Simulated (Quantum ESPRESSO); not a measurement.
# MnSe: non-collinear starts

Aim: see whether a non-collinear arrangement of the moments of MnSe lies under the collinear ones.

Method: LDA with U = 4 eV on Mn d (ortho-atomic projectors); plane waves with GBRV 1.5 LDA potentials, no spin-orbit coupling, in Quantum ESPRESSO 7.5.

The database entry behind the starting cell differs from later determinations by our own check (about 0.4 % short), so it need not match the best structure at ambient conditions.

### Step 1. The structure

Symmetry: Fm-3m, No. 225, cubic system. Conventional cell: a = 5.440 Å, b = 5.440 Å, c = 5.440 Å, α = 90.00°, β = 90.00°, γ = 90.00°. Nearest to Mn lie 6 Se at 2.72 Å. Se has 6 Mn at 2.72 Å nearest. Farther neighbours and most contacts between anions are not listed.

The cell comes from the Crystallography Open Database.

### Step 2. Start 1: collinear parallel

Contents of pw.in:

```
&CONTROL
  calculation = 'scf'
  prefix = 'pwscf'
  outdir = './tmp'
  pseudo_dir = './pseudo'
  disk_io = 'nowf'
/
&SYSTEM
  ibrav = 0
  nat = 4
  ntyp = 2
  ecutwfc = 34
  ecutrho = 238
  nbnd = 60
  occupations = 'smearing'
  smearing = 'fd'
  degauss = 0.00734986
  noncolin = .true.
  starting_magnetization(1) = 0.3
  angle1(1) = 0
  angle2(1) = 0
  starting_magnetization(2) = 0
  nosym = .true.
/
&ELECTRONS
  conv_thr = 4d-08
  electron_maxstep = 150
  mixing_beta = 0.3
  startingwfc = 'random'
/
ATOMIC_SPECIES
Mn     54.9380 mn_lda_v1.5.uspp.F.UPF
Se     78.9710 se_lda_v1.uspp.F.UPF
CELL_PARAMETERS angstrom
   5.4400000000    2.7200000000    2.7200000000
   2.7200000000    5.4400000000    2.7200000000
   2.7200000000    2.7200000000    5.4400000000
ATOMIC_POSITIONS crystal
Mn      0.0000000000    0.0000000000    0.0000000000
Mn      0.5000000000    0.5000000000    0.5000000000
Se      0.2500000000    0.2500000000    0.2500000000
Se      0.7500000000    0.7500000000    0.7500000000
K_POINTS automatic
4 4 4 0 0 0
HUBBARD {ortho-atomic}
U Mn-3d 4.0000
```

The run is started by

```bash
> OMP_NUM_THREADS=1 mpirun -n 4 pw.x -nk 4 -in pw.in > pw.out
```

What it wrote:

```text
Program PWSCF v.7.5 starts

     Found identity + (  0.5000 -0.5000  0.5000) symmetry
     This is a supercell, fractional translations are disabled

     K-points division:     npool     =       4
     Subspace diagonalization in iterative solution of the eigenvalue problem:

     bravais-lattice index     =            0
     lattice parameter (alat)  =      12.5905  a.u.
     unit-cell volume          =     543.2044 (a.u.)^3
     number of atoms/cell      =            4
     number of atomic types    =            2
     number of electrons       =        42.00
     number of Kohn-Sham states=           60
     kinetic-energy cutoff     =      34.0000  Ry
     charge density cutoff     =     238.0000  Ry
     scf convergence threshold =      4.0E-08
     mixing beta               =       0.3000
     number of iterations used =            8  plain     mixing
     Exchange-correlation= SLA  PZ   NOGX NOGC
                           (   1   1   0   0   0   0   0)
     Noncollinear calculation without spin-orbit

     Hubbard projectors: ortho-atomic
     Hubbard parameters of DFT+U (Dudarev formulation) in eV:
     U(Mn-3d) =  4.0000

     Internal variables: lda_plus_u =T, lda_plus_u_kind = 0

     Internal variables: orbital_resolved =F, hub_pot_fix =F, apply_U = F

     celldm(1)=  12.590512  celldm(2)=   0.000000  celldm(3)=   0.000000
     celldm(4)=   0.000000  celldm(5)=   0.000000  celldm(6)=   0.000000

     crystal axes: (cart. coord. in units of alat)
               a(1) = (   0.816497   0.408248   0.408248 )
               a(2) = (   0.408248   0.816497   0.408248 )
               a(3) = (   0.408248   0.408248   0.816497 )

     reciprocal axes: (cart. coord. in units 2 pi/alat)
               b(1) = (  1.837117 -0.612372 -0.612372 )
               b(2) = ( -0.612372  1.837117 -0.612372 )
               b(3) = ( -0.612372 -0.612372  1.837117 )

     PseudoPot. # 1 for Mn read from file:
     mn_lda_v1.5.uspp.F.UPF
     Pseudo is Ultrasoft + core correction, Zval = 15.0

     PseudoPot. # 2 for Se read from file:
     se_lda_v1.uspp.F.UPF
     Pseudo is Ultrasoft + core correction, Zval =  6.0

     atomic species   valence    mass     pseudopotential
     Mn               15.00    54.93800     Mn( 1.00)
     Se                6.00    78.97100     Se( 1.00)

     No symmetry found

   Cartesian axes

     site n.     atom                  positions (alat units)
         1        Mn     tau(   1) = (   0.0000000   0.0000000   0.0000000  )
         2        Mn     tau(   2) = (   0.8164966   0.8164966   0.8164966  )
         3        Se     tau(   3) = (   0.4082483   0.4082483   0.4082483  )
         4        Se     tau(   4) = (   1.2247449   1.2247449   1.2247449  )

     number of k points=    64  Fermi-Dirac smearing, width (Ry)=  0.0073
                       cart. coord. in units 2pi/alat
        k(    1) = (   0.0000000   0.0000000   0.0000000), wk =   0.0156250
        k(    2) = (  -0.1530931  -0.1530931   0.4592793), wk =   0.0156250
        k(    3) = (   0.3061862   0.3061862  -0.9185587), wk =   0.0156250
        k(    4) = (   0.1530931   0.1530931  -0.4592793), wk =   0.0156250
        k(    5) = (  -0.1530931   0.4592793  -0.1530931), wk =   0.0156250
        [... 59 further k-points ...]

     Dense  grid:    33743 G-vectors     FFT dimensions: (  64,  64,  64)

     Smooth grid:    14661 G-vectors     FFT dimensions: (  48,  48,  48)

     Check: negative core charge=   -0.000017
     Generating pointlists ...
     new r_m :   0.1684 (alat units)  2.1203 (a.u.) for type    1
     new r_m :   0.1684 (alat units)  2.1203 (a.u.) for type    2

     Initial potential from superposition of free atoms

     starting charge      40.9997, renormalised to      42.0000

     STARTING HUBBARD OCCUPATIONS:

     ================= HUBBARD OCCUPATIONS ================
     ------------------------ ATOM    1 ------------------------
     Tr[ns(  1)] (up, down, total) =   5.00000  0.00000  5.00000
     [... lines left out ...]
     Atomic magnetic moment mx, my, mz =     0.000000    0.000000    5.000000
     ------------------------ ATOM    2 ------------------------
     Tr[ns(  2)] (up, down, total) =   5.00000  0.00000  5.00000
     [... lines left out ...]
     Atomic magnetic moment mx, my, mz =     0.000000    0.000000    5.000000

     Number of occupied Hubbard levels =   10.0000

 ==============================================================================
     atom number    1 relative position :    0.0000   0.0000   0.0000
     charge :    13.654026  (integrated on a sphere of radius 0.168)
     magnetization :          0.000000    0.000000    4.027784
     magnetization/charge:    0.000000    0.000000    0.294989
     polar coord.: r, theta, phi [deg] :     4.027784    0.000000  360.000000

 ==============================================================================

 ==============================================================================
     atom number    2 relative position :    0.8165   0.8165   0.8165
     charge :    13.654026  (integrated on a sphere of radius 0.168)
     magnetization :          0.000000    0.000000    4.027784
     magnetization/charge:    0.000000    0.000000    0.294989
[...]
polar coord.: r, theta, phi [deg] :     0.057099    0.000000  360.000000

 ==============================================================================

 ==============================================================================
     atom number    4 relative position :    1.2247   1.2247   1.2247
     charge :     4.253712  (integrated on a sphere of radius 0.168)
     magnetization :          0.000000    0.000000    0.057099
     magnetization/charge:    0.000000    0.000000    0.013423
     polar coord.: r, theta, phi [deg] :     0.057099    0.000000  360.000000

 ==============================================================================

     Atomic wfc used for Hubbard projectors are orthogonalized

     Starting wfcs are random

     Self-consistent Calculation

     iteration #  1     ecut=    34.00 Ry     beta= 0.30
     Davidson diagonalization with overlap
     ethr =  1.00E-02,  avg # of iterations =  9.8

     ================= HUBBARD OCCUPATIONS ================
     ------------------------ ATOM    1 ------------------------
     Tr[ns(  1)] (up, down, total) =   4.85386  0.14058  4.99444
     [... lines left out ...]
     Atomic magnetic moment mx, my, mz =     0.000999   -0.000554    4.713279
     ------------------------ ATOM    2 ------------------------
     Tr[ns(  2)] (up, down, total) =   4.85371  0.14058  4.99429
     [... lines left out ...]
     Atomic magnetic moment mx, my, mz =     0.000109    0.000045    4.713129

     Number of occupied Hubbard levels =    9.9887

     total energy              =    -508.39467592 Ry
     estimated scf accuracy    <       1.03119196 Ry

     total magnetization       =     0.00    -0.00     9.99 Bohr mag/cell
     absolute magnetization    =     9.99 Bohr mag/cell

     iteration #  2     ecut=    34.00 Ry     beta= 0.30
     Davidson diagonalization with overlap
     ethr =  2.46E-03,  avg # of iterations =  4.1

     total energy              =    -508.61274157 Ry
     estimated scf accuracy    <       0.04082615 Ry

     total magnetization       =     0.00    -0.00    10.00 Bohr mag/cell
     absolute magnetization    =    10.00 Bohr mag/cell

     [... further iterations left out ...]

     iteration # 11     ecut=    34.00 Ry     beta= 0.30
     Davidson diagonalization with overlap
     ethr =  1.49E-09,  avg # of iterations =  2.0

     total energy              =    -508.63079902 Ry
     estimated scf accuracy    <       0.00000004 Ry

     total magnetization       =     0.00    -0.00    10.00 Bohr mag/cell
     absolute magnetization    =    10.00 Bohr mag/cell

     iteration # 12     ecut=    34.00 Ry     beta= 0.30
     Davidson diagonalization with overlap
     ethr =  9.63E-11,  avg # of iterations =  4.8

 ==============================================================================
     atom number    1 relative position :    0.0000   0.0000   0.0000
     charge :    13.319673  (integrated on a sphere of radius 0.168)
     magnetization :          0.000586   -0.000444    4.532498
     magnetization/charge:    0.000044   -0.000033    0.340286
     polar coord.: r, theta, phi [deg] :     4.532498    0.009295  -37.158171

 ==============================================================================

 ==============================================================================
     atom number    2 relative position :    0.8165   0.8165   0.8165
     charge :    13.319673  (integrated on a sphere of radius 0.168)
     magnetization :          0.000240    0.000103    4.532499
     magnetization/charge:    0.000018    0.000008    0.340286
     polar coord.: r, theta, phi [deg] :     4.532499    0.003304   23.308468

 ==============================================================================

 ==============================================================================
     atom number    3 relative position :    0.4082   0.4082   0.4082
     charge :     4.406386  (integrated on a sphere of radius 0.168)
     magnetization :          0.000010   -0.000004    0.105897
     magnetization/charge:    0.000002   -0.000001    0.024033
     polar coord.: r, theta, phi [deg] :     0.105897    0.005816  -19.537948

 ==============================================================================

 ==============================================================================
     atom number    4 relative position :    1.2247   1.2247   1.2247
     charge :     4.406386  (integrated on a sphere of radius 0.168)
     magnetization :          0.000010   -0.000004    0.105897
     magnetization/charge:    0.000002   -0.000001    0.024033
     polar coord.: r, theta, phi [deg] :     0.105897    0.005805  -19.737477

 ==============================================================================

     End of self-consistent calculation

     ================= HUBBARD OCCUPATIONS ================
     ------------------------ ATOM    1 ------------------------
     Tr[ns(  1)] (up, down, total) =   4.97247  0.28408  5.25655
     [... lines left out ...]
     Atomic magnetic moment mx, my, mz =     0.000607   -0.000461    4.688393
     ------------------------ ATOM    2 ------------------------
     Tr[ns(  2)] (up, down, total) =   4.97247  0.28408  5.25655
     [... lines left out ...]
     Atomic magnetic moment mx, my, mz =     0.000246    0.000108    4.688394

     Number of occupied Hubbard levels =   10.5131
     [... lines left out ...]
     the Fermi energy is     9.4983 ev

!    total energy              =    -508.63079903 Ry
     estimated scf accuracy    <          6.4E-09 Ry
     smearing contrib. (-TS)   =      -0.00099186 Ry
     internal energy E=F+TS    =    -508.62980717 Ry

     The total energy is F=E-TS. E is the sum of the following terms:
     one-electron contribution =    -280.54012169 Ry
     hartree contribution      =     154.20174216 Ry
     xc contribution           =    -111.40546340 Ry
     ewald contribution        =    -270.97003917 Ry
     Hubbard energy            =       0.08407493 Ry

     total magnetization       =     0.00    -0.00    10.00 Bohr mag/cell
     absolute magnetization    =    10.00 Bohr mag/cell

     convergence has been achieved in  12 iterations

=------------------------------------------------------------------------------=
   JOB DONE.
=------------------------------------------------------------------------------=
```

It took 4.9 min on 4 MPI ranks of Arm Neoverse V1, shared host; peak memory 0.89 GiB; 20 min of CPU time.

Spin moment in the atom's sphere by atom:

```csv
atom,x (μB),y (μB),z (μB),size
Mn1,0.00,0.00,4.53,4.53
Mn2,0.00,0.00,4.53,4.53
Se3,0.00,0.00,0.11,0.11
Se4,0.00,0.00,0.11,0.11
```

This step gave:

| Item | Value |
| --- | --- |
| smearing term TS | 0.01349 eV |
| magnetization | 0.001, 0, 9.999 μB |
| absolute magnetization | 9.999 μB |
| final state | ferromagnetic |

### Step 3. Start 2: random 2

Contents of pw.in:

```
&CONTROL
  calculation = 'scf'
  prefix = 'pwscf'
  outdir = './tmp'
  pseudo_dir = './pseudo'
  disk_io = 'nowf'
/
&SYSTEM
  ibrav = 0
  nat = 4
  ntyp = 3
  ecutwfc = 34
  ecutrho = 238
  nbnd = 60
  occupations = 'smearing'
  smearing = 'fd'
  degauss = 0.00734986
  noncolin = .true.
  starting_magnetization(1) = 0.2999
  angle1(1) = 57.238
  angle2(1) = 24.004
  starting_magnetization(2) = 0.3
  angle1(2) = 104.713
  angle2(2) = 120.436
  starting_magnetization(3) = 0
  nosym = .true.
/
&ELECTRONS
  conv_thr = 4d-08
  electron_maxstep = 150
  mixing_beta = 0.3
  startingwfc = 'random'
/
ATOMIC_SPECIES
Mn1    54.9380 mn_lda_v1.5.uspp.F.UPF
Mn2    54.9380 mn_lda_v1.5.uspp.F.UPF
Se     78.9710 se_lda_v1.uspp.F.UPF
CELL_PARAMETERS angstrom
   5.4400000000    2.7200000000    2.7200000000
   2.7200000000    5.4400000000    2.7200000000
   2.7200000000    2.7200000000    5.4400000000
ATOMIC_POSITIONS crystal
Mn1     0.0000000000    0.0000000000    0.0000000000
Mn2     0.5000000000    0.5000000000    0.5000000000
Se      0.2500000000    0.2500000000    0.2500000000
Se      0.7500000000    0.7500000000    0.7500000000
K_POINTS automatic
4 4 4 0 0 0
HUBBARD {ortho-atomic}
U Mn1-3d 4.0000
U Mn2-3d 4.0000
```

What it wrote:

```text
     [... lines left out ...]
Program PWSCF v.7.5 starts
     [... lines left out ...]
     number of atoms/cell      =            4
     [... lines left out ...]
     number of electrons       =        42.00
     number of Kohn-Sham states=           60
     kinetic-energy cutoff     =      34.0000  Ry
     charge density cutoff     =     238.0000  Ry
     scf convergence threshold =      4.0E-08
     [... lines left out ...]
     Noncollinear calculation without spin-orbit
     [... lines left out ...]
     No symmetry found
     [... lines left out ...]
     number of k points=    64  Fermi-Dirac smearing, width (Ry)=  0.0073
     [... lines left out ...]
     iteration #121     ecut=    34.00 Ry     beta= 0.30
     [... lines left out ...]
[key lines of the parts left out:]
total magnetization       =     0.28     1.20     0.29 Bohr mag/cell
total energy              =    -508.61706405 Ry
```

Wall time 54 min (4 MPI ranks); peak memory 0.9 GiB.

Residual by cycle:

cycle, log10 residual and a bar from the least value:
```
        1        1.1 ##############################
       12       -2.9 ######
       23       -3.8 #
       33       -1.9 ############
       44       -3.5 ###
       55       -2.9 ######
       66       -3.6 ##
       77       -2.3 ##########
       88       -3.3 ####
       98       -2.9 ######
      109       -3.8 #
      120       -4.0
```

The run was cut off at its time limit.

After 120 cycles the residual stands at 1.1e-4.

(Continued in part 2 of 2.)

[Logs and program files are shortened in this print: banners, set-up blocks, solver, clock and traceback lines can be left out without a mark of their own.]

[Logs are printed without paths, hosts, clocks, repeated set-up lines and the standing remarks that a program may print on its own settings, such as how far it seeks lower states.]

[Hosts, paths, dates, database ids (printed as entryN), source tags and the programs' standing remarks are cut or masked in the printed files.]

[Where a cell is said to come from a database of computed structures, the database is the Materials Project.]
